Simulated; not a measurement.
Rows from a G0W0 calculation on Cd4TeSe3 (ordered model alloy, started on the CdTe lattice) (Amm2) (G0W0 on LDA, plane waves, PAW; PAW set soft_1; 2×2×2 mesh, 958 empty bands, screening to 95 eV, PAW set soft_1 files), in eV. Spin-orbit coupling is left out.

| row | Σx | Σc | Vxc | Z |
| --- | --- | --- | --- | --- |
| A | -9.20 | -3.79 | -13.49 | 0.75 |
| B | -8.41 | -4.01 | -12.89 | 0.75 |
| C | -19.41 | 1.90 | -17.33 | 0.72 |
| D | -19.34 | 1.86 | -17.29 | 0.72 |
| E | -18.85 | 1.77 | -16.88 | 0.73 |
| F | -8.40 | -4.02 | -12.90 | 0.75 |

Q: Which rows are filled states and which are empty ones, and how can one tell?

Filled: C, D and E. Empty: A, B and F. The sign of Σc tells: for a filled state bare exchange, which holds its interaction with itself, lies below Vxc (Σx − Vxc is -2.0 eV or lower here) and screening gives part back as a positive Σc. For an empty state Σx lies above Vxc (+4.3 eV or more) and the Coulomb hole leaves Σc negative.

Measured cost: 20 min on 4 threads of Arm Neoverse V1, shared host (G0W0, LDA, Cd4TeSe3, 16 atoms, k-mesh 2×2×2, cutoff 420 eV, 958 empty bands, screening cutoff 95 eV, contour deformation).

[Runs of the session that timed out or met a known fault of the program may be left out.]

[Cells called generated may have been cut or substituted from an entry of the Crystallography Open Database or the Materials Project.]

[Hosts, paths, dates, database ids (printed as entryN), source tags and the programs' standing remarks are cut or masked in the printed files.]
